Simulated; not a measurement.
# Screened interactions in K2InCuCl6 (Fm-3m)

Wanted: the parameters of a Hubbard-Kanamori model for K2InCuCl6 (Fm-3m).

Main program and level: unnamed code; non-magnetic LDA, then constrained RPA, plane waves, PAW.

## (1) The structure

The structure is cubic, space group Fm-3m (No. 225). Conventional cell: a = 10.174 Å, b = 10.174 Å, c = 10.174 Å, α = 90.00°, β = 90.00°, γ = 90.00°. K has 12 Cl at 3.60 Å nearest. In has 6 Cl at 2.57 Å nearest. Cu has 6 Cl at 2.51 Å nearest. Nearest to Cl lie 1 Cu at 2.51 Å and 1 In at 2.57 Å and 4 K at 3.60 Å. Farther neighbours and most contacts between anions are not listed.

The cell and positions are those that the Materials Project relaxed with its own functionals (PBE, PBE+U or r2SCAN), kept fixed. The program's search for lower electronic states was switched off, so nothing shows that the state found is the lowest. The default PAW set here is soft_2. Its files were made with PBE.

## (2) LDA bands and orbital weights

This step: DFT, LDA, plane waves, PAW.

Contents of input.yaml:

```yaml
crystal:
  lattice:
    - [0.0, -5.087141, 5.087141]
    - [-5.087141, 0.0, 5.087141]
    - [-5.087141, -5.087141, 0.0]
  atoms:
    - { symbol: K, position: [0.75, 0.75, 0.75] }
    - { symbol: K, position: [0.25, 0.25, 0.25] }
    - { symbol: In, position: [0.0, 0.0, 0.0] }
    - { symbol: Cu, position: [0.5, 0.5, 0.5] }
    - { symbol: Cl, position: [0.746984, 0.253016, 0.253016] }
    - { symbol: Cl, position: [0.253016, 0.253016, 0.746984] }
    - { symbol: Cl, position: [0.253016, 0.746984, 0.746984] }
    - { symbol: Cl, position: [0.253016, 0.746984, 0.253016] }
    - { symbol: Cl, position: [0.746984, 0.253016, 0.746984] }
    - { symbol: Cl, position: [0.746984, 0.746984, 0.253016] }
kpoints:
  mp_grid: { grid: [4, 4, 4] }
  band_path:
    path:
      - [[0.0, 0.0, 0.0], [0.5, 0.0, 0.5], [0.625, 0.25, 0.625]]
      - [[0.375, 0.375, 0.75], [0.0, 0.0, 0.0], [0.5, 0.5, 0.5], [0.5, 0.25, 0.75], [0.5, 0.0, 0.5]]
    npoints: 10
hamiltonian:
  xc: lda
scf:
  occupations: { method: gaussian, width: 0.08 }
  n_extra_bands: 19
  max_iter: 150
  lower_state_search: "off"
output:
  eigenvalues: true
  fatbands: true
  write_density: true
  write_potential: true
  elf: true
  volumetric_format: npy
```

On the command line:

```bash
dft run input.yaml --threads 8 --pin off --max-ram 18432MiB --backend cpu --events-out ev --progress --plain --runs-dir out
```

Numbers of over 12 decimals in the logs are rounded to 6 here.

What it wrote:

```text
scf.n_extra_bands = 19 over 46 filled bands (N_el = 92.0): the run solves 65 bands
Engine: dft, aarch64-unknown-linux-gnu
Pseudopotentials: kind: paw
Pseudopotential: K, paw, valence charge 9, recommended cutoff 420 eV (normal), K.paw
Pseudopotential: In, paw, valence charge 13, recommended cutoff 420 eV (normal), In.paw
Pseudopotential: Cu, paw, valence charge 19, recommended cutoff 420 eV (normal), Cu.paw
Pseudopotential: Cl, paw, valence charge 7, recommended cutoff 420 eV (normal), Cl.paw
Functional definition: SPW92
  exchange = slater_x
  correlation = pw_c
Crystal: 10 atoms, lattice volume = 263.300 Å³
Basis set: ecut = 420 eV, 5065 PW (Γ)
Bands: 65, of which v1, the nominal top of the filled ones, is band 46 counted from 1 (45 counted from 0)
Symmetry: 48 space group operations
Space group: Fm-3m (ITA 225), of the structure as read, at distance tolerance 6.4e-5 Å
k-points: 8 of 64
Non-local potential: K, projectors of the file, l = 0: 3, l = 1: 2, l = 2: 2
Non-local potential: In, projectors of the file, l = 0: 2, l = 1: 2, l = 2: 2, l = 3: 2
Non-local potential: Cu, projectors of the file, l = 0: 3, l = 1: 2, l = 2: 3, l = 3: 1
Non-local potential: Cl, projectors of the file, l = 0: 2, l = 1: 2, l = 2: 2
PAW form: soft (Blöchl's): semilocal exchange-correlation on the pseudo side does not see the compensation charge
PAW frozen core: K, regenerated for the run's functional, and the local potential with it (the file was generated under x = pbe(κ = 0.804, μ = 0.219515), c = pbe(β = 0.066725))
PAW frozen core: In, regenerated for the run's functional, and the local potential with it (the file was generated under x = pbe(κ = 0.804, μ = 0.219515), c = pbe(β = 0.066725))
PAW frozen core: Cu, regenerated for the run's functional, and the local potential with it (the file was generated under x = pbe(κ = 0.804, μ = 0.219515), c = pbe(β = 0.066725))
PAW frozen core: Cl, regenerated for the run's functional, and the local potential with it (the file was generated under x = pbe(κ = 0.804, μ = 0.219515), c = pbe(β = 0.066725))
PAW one-centre angular grid: K, 110 points (default); XC on 64 Gauss nodes
PAW one-centre angular grid: In, 590 points (default); XC on 64 Gauss nodes
PAW one-centre angular grid: Cu, 590 points (default); XC on 64 Gauss nodes
PAW one-centre angular grid: Cl, 110 points (default); XC on 64 Gauss nodes
Initial density: superposition of atomic densities (neutral atoms: chi_scale 0, normalization atom), corrected by the library's trained network
Initial wavefunctions: pseudopotential atomic-orbital guess
Functional: x = slater, c = lda
SCF iter   1: F=—  HF=-21282.544445 eV  |F-HF|=—  |Δ(HF+E_count)|=         —  Δρ=8.22e-3  dr2=1.52e-1  ethr=1.77e-3  ⟨swp⟩=6.4  Hψ=2227  notcnv=0  defer=66
preconditioner: auto → Resta (q_TF=auto, 2.290 Å⁻¹)  ε∞=3.2  [insulator: Δε(μ)=0.401 eV  Ē_g=13.691 eV  σ=0.080 eV  W_gap=0.90  n_scr=58 (ndim 8)  ℏωp=20.5 eV  f_vac=0.067  D(μ)=0.99/eV (n_scr^D=0)  ε∞_Penn≈3.2]
SCF iter   2: F=—  HF=-21282.506847 eV  |F-HF|=—  |Δ(HF+E_count)|=   3.76e-2  Δρ=4.60e-3  dr2=5.07e-2  ethr=1.66e-4  ⟨swp⟩=2.0  Hψ=762  notcnv=0  defer=85
SCF iter   3: F=—  HF=-21282.510038 eV  |F-HF|=—  |Δ(HF+E_count)|=   3.19e-3  Δρ=7.34e-3  dr2=9.16e-2  ethr=5.51e-5  ⟨swp⟩=2.0  Hψ=838  notcnv=0  defer=85
SCF iter   4: F=—  HF=-21282.493697 eV  |F-HF|=—  |Δ(HF+E_count)|=   1.63e-2  Δρ=8.75e-4  dr2=1.28e-3  ethr=5.51e-5  ⟨swp⟩=2.0  Hψ=986  notcnv=0  defer=90
SCF iter   5: F=—  HF=-21282.493494 eV  |F-HF|=—  |Δ(HF+E_count)|=   2.03e-4  Δρ=2.05e-4  dr2=1.07e-4  ethr=1.39e-6  ⟨swp⟩=2.9  Hψ=726  notcnv=0  defer=90
SCF iter   6: F=—  HF=-21282.493498 eV  |F-HF|=—  |Δ(HF+E_count)|=   3.80e-6  Δρ=4.90e-5  dr2=8.36e-6  ethr=1.16e-7  ⟨swp⟩=2.0  Hψ=467  notcnv=0  defer=90
SCF iter   7: F=—  HF=-21282.493329 eV  |F-HF|=—  |Δ(HF+E_count)|=   1.69e-4  Δρ=4.13e-5  dr2=3.45e-6  ethr=9.09e-9  ⟨swp⟩=2.0  Hψ=607  notcnv=0  defer=90
SCF iter   8: F=—  HF=-21282.493329 eV  |F-HF|=—  |Δ(HF+E_count)|=   4.91e-7  Δρ=8.96e-6  dr2=1.53e-7  ethr=3.75e-9  ⟨swp⟩=2.0  Hψ=466  notcnv=0  defer=90
SCF iter   9: F=-21282.493329 eV  HF=-21282.493329 eV  |F-HF|=6.61e-9  |Δ(HF+E_count)|=   5.49e-8  Δρ=2.73e-6  dr2=1.32e-8  ethr=1.09e-10  ⟨swp⟩=13.1  Hψ=2552  notcnv=0
SCF 1 converged in 9 iterations: F = -21282.493329 eV  dr2 = 1.32e-8
  greatest PAW one-centre occupation: 1.000 electrons in one spin orbital (limit 2), on the Cu atom at site 3 (counted from 0), in its partial waves of l = 1
NSCF: frozen V_eff on 62 k-points
SCF converged after 9 iterations
Free energy (F): -21282.493329 eV
Harris-Foulkes:  -21282.493329 eV  (|F-HF|=6.61e-9)
Internal energy: -21282.490148 eV  (E = F + TS)
E sigma→0 (E₀):  -21282.491738 eV
Entropy (-TS):   -0.003181 eV (-0.318 meV/atom)
Fermi energy:    3.968465 eV
--- Per-component energies (eV) ---
  E_band       = -982.876290
  E_kinetic    = 2012.064335
  E_local      = -10853.288366  (includes V_loc(G=0)·N_el)
  E_nonlocal   = 994.971287
  E_hartree    = 4481.441046
  E_xc         = -1196.910829
  E_vxc        = -1263.357539  (∫ρ·V_xc dr)
  E_paw        = -10862.439287  (= ΣΔE_a)
  E_vpaw       = -836.158271  (= ΣTr[D̂ρ^β])
  E_aug_tail   = 0.000815  (compensation charges beyond the density's cutoff)
  E_ewald      = -5860.721297
  E_core_change = 2.392147  (= ΣΔE_core)
  E_smearing   = -0.003181  (= −TS)
  E_closure    = -0.000000  (closes the sum)
  Σ components = -21282.493329   (vs F -21282.493329, Δ=0.00e0)
--- Band table (eV; the first three rows and the last of 8) ---
  k-point 0: bands = [... 42 lower, 2.9513, 2.9513, 3.5074, 3.8947, 3.8947, 7.2216, 8.1857, 8.1857, ... 15 higher]
  k-point 1: bands = [... 42 lower, 2.9930, 2.9930, 3.6800, 3.6800, 4.3676, 7.6880, 7.7948, 8.9145, ... 15 higher]
  k-point 2: bands = [... 42 lower, 3.0196, 3.0196, 3.5116, 3.5116, 5.3172, 6.9434, 8.7948, 8.7995, ... 15 higher]
  k-point 7: bands = [... 42 lower, 3.0344, 3.0738, 3.1158, 3.5982, 6.2650, 8.0138, 9.4711, 9.4711, ... 15 higher]
```

Wall time 14 s (8 threads of Arm Neoverse N1, shared host); peak memory 1.2 GiB.

Reading the cycles: dr2 is the Hartree energy of the density residual (eV), the measure of convergence; HF is the Harris–Foulkes estimate of the energy, which meets the free energy F at convergence.

The electronic bands at the labelled points (eV, zero at the Fermi level):

```tsv
point	band 43	band 44	band 45	band 46	band 47	band 48	band 49	band 50
Γ	-1.02	-1.02	-0.46	-0.07	-0.07	3.25	4.22	4.22
halfway	-0.93	-0.93	-0.76	-0.08	0.86	3.95	4.60	4.69
X	-1.03	-0.85	-0.85	-0.08	2.31	5.07	5.17	5.20
halfway	-1.01	-0.86	-0.86	-0.14	2.30	4.48	5.23	5.36
U	-0.94	-0.88	-0.87	-0.27	2.22	3.94	5.34	5.55
jump to K	-0.94	-0.88	-0.87	-0.27	2.22	3.94	5.34	5.55
halfway	-0.97	-0.96	-0.42	-0.36	0.80	3.87	4.04	4.76
Γ	-1.02	-1.02	-0.46	-0.07	-0.07	3.25	4.22	4.22
halfway	-0.98	-0.98	-0.29	-0.29	0.40	3.72	3.83	4.95
L	-0.95	-0.95	-0.46	-0.46	1.35	2.97	4.83	4.83
halfway	-0.95	-0.89	-0.72	-0.41	1.84	3.43	5.11	5.11
W	-0.93	-0.89	-0.85	-0.37	2.30	4.05	5.50	5.50
halfway	-1.00	-0.88	-0.85	-0.19	2.31	4.34	5.28	5.31
X	-1.03	-0.85	-0.85	-0.08	2.31	5.07	5.17	5.20
```

Of the projections kept (Cu 3d, Cl 3p), the largest for each band there; the rest of the weight can lie on other orbitals:

```tsv
point	band 43	band 44	band 45	band 46	band 47	band 48	band 49	band 50
Γ	Cu 3d 0.93	Cu 3d 0.93	Cl 3p 0.09	Cu 3d 0.66	Cu 3d 0.66	-	Cl 3p 0.07	Cl 3p 0.07
X	Cu 3d 0.94	Cu 3d 0.84	Cu 3d 0.84	Cu 3d 0.66	Cl 3p 0.42	Cl 3p 0.24	Cl 3p 0.11	Cl 3p 0.12
U	Cu 3d 0.81	Cu 3d 0.85	Cu 3d 0.85	Cu 3d 0.70	Cl 3p 0.42	Cl 3p 0.14	Cl 3p 0.12	Cl 3p 0.09
K	Cu 3d 0.81	Cu 3d 0.85	Cu 3d 0.85	Cu 3d 0.70	Cl 3p 0.42	Cl 3p 0.14	Cl 3p 0.12	Cl 3p 0.09
Γ	Cu 3d 0.93	Cu 3d 0.93	Cl 3p 0.09	Cu 3d 0.66	Cu 3d 0.66	-	Cl 3p 0.07	Cl 3p 0.07
L	Cu 3d 0.89	Cu 3d 0.89	Cu 3d 0.75	Cu 3d 0.75	Cl 3p 0.37	Cl 3p 0.05	Cl 3p 0.06	Cl 3p 0.07
```

Electrostatic potential energy in the ac plane of the conventional cell at fractional y = 0.000, with atoms of In and Cu and Cl within 0.2 Å of it. With pseudopotentials it is smooth inside the atoms' cores, unlike the true potential.

Values in eV, 13 rows by 16 columns, each cell a mean:
```
-33 -10   2 -24 -32  -3   2 -27 -33  -3   2 -27 -31  -2  -4 -30
 -2   5   8   7   6   8   8   3   2   7   9   7   6   8   6   0
-29   0   9   9   9   9   4 -26 -32  -1   9   9   9   9   5 -23
-42  -5   9   9   9   9   3 -33 -40  -4   9   9   9   9   2 -35
 -2   7   9   9   8   9   7   0  -2   6   8   9   8   9   8   0
-20   1   5 -14 -17   2   0 -21 -24  -5   4 -12 -19   2   4 -15
-45 -10  -2 -41 -45  -8  -8 -37 -39 -17  -1 -38 -46 -10  -1 -40
-10   4   6  -5  -7   5   2 -13 -16  -1   6  -4  -8   5   6  -7
 -9   5   9   9   9   9   7  -4  -7   5   9   9   9   9   7  -5
-45  -7   9   9   9   9   2 -38 -45  -7   9   9   9   9   2 -39
-19   3   9   9   9   9   6 -17 -22   2   9   9   9   9   6 -14
 -6   3   7   4   2   7   7   1  -1   6   8   4   3   7   5  -4
-37 -14   0 -32 -41  -7   0 -35 -41  -7   0 -35 -39  -5  -6 -34
```
Columns run along a (10.2 Å; values clipped at the 3rd and 97th percentile), rows up along c (10.2 Å), edges of the conventional cell, whose origin can differ from the input's. Atoms in or near the plane, at fractional coordinates: In at (0.00, 0.00), In at (0.50, 0.50), Cu at (0.50, 0.00), Cu at (0.00, 0.50), Cl at (0.75, 0.00), Cl at (0.25, 0.50), Cl at (0.00, 0.25), Cl at (0.50, 0.75), Cl at (0.25, 0.00), Cl at (0.75, 0.50), Cl at (0.50, 0.25), Cl at (0.00, 0.75).

ELF in the ac plane of the conventional cell at fractional y = 0.000, with atoms of In and Cu and Cl within 0.2 Å of it. It is the smooth field of the valence electrons, not physical close to the nuclei.

Ten even steps from '0' (0.01) to '9' (0.87), each cell a mean:
```
01226986896213652148977984220
22215899985111221127999973122
22111588852012221113788631122
77520134310257776410244201467
89962000002799899851000014899
48985100015898469972000027996
69984000004899679962000026997
99851001001589998630011003799
55310256520134554201466410245
11113799963112221115899851011
32116999995222112237999983113
84127974796220001248855884127
63126986896221002248977984125
21115999985122222137999972112
22101588751112222113688731112
77520134310257776310244201467
89972000002699899841000015899
48985100015898469972000027996
69984000004899679962000026997
99851001001589999730011003789
54310256520135554201466310245
22113699973111111115899841112
12225999996112331138999973221
00226974797214862148855884210
```
Columns run along a (10.2 Å), rows up along c (10.2 Å), edges of the conventional cell, whose origin can differ from the input's. Atoms in or near the plane, at fractional coordinates: In at (0.00, 0.00), In at (0.50, 0.50), Cu at (0.50, 0.00), Cu at (0.00, 0.50), Cl at (0.75, 0.00), Cl at (0.25, 0.50), Cl at (0.00, 0.25), Cl at (0.50, 0.75), Cl at (0.25, 0.00), Cl at (0.75, 0.50), Cl at (0.50, 0.25), Cl at (0.00, 0.75).

(Continued in part 2 of 2.)

[Paths, hosts, dates, memory and timing lines, banners, echoed tables and standing remarks are left out of the program output.]

[Logs are printed without paths, hosts, clocks, repeated set-up lines and the standing remarks that a program may print on its own settings, such as how far it seeks lower states.]

[Runs of the session that timed out or met a known fault of the program may be left out.]

[Hosts, paths, dates, database ids (printed as entryN), source tags and the programs' standing remarks are cut or masked in the printed files.]
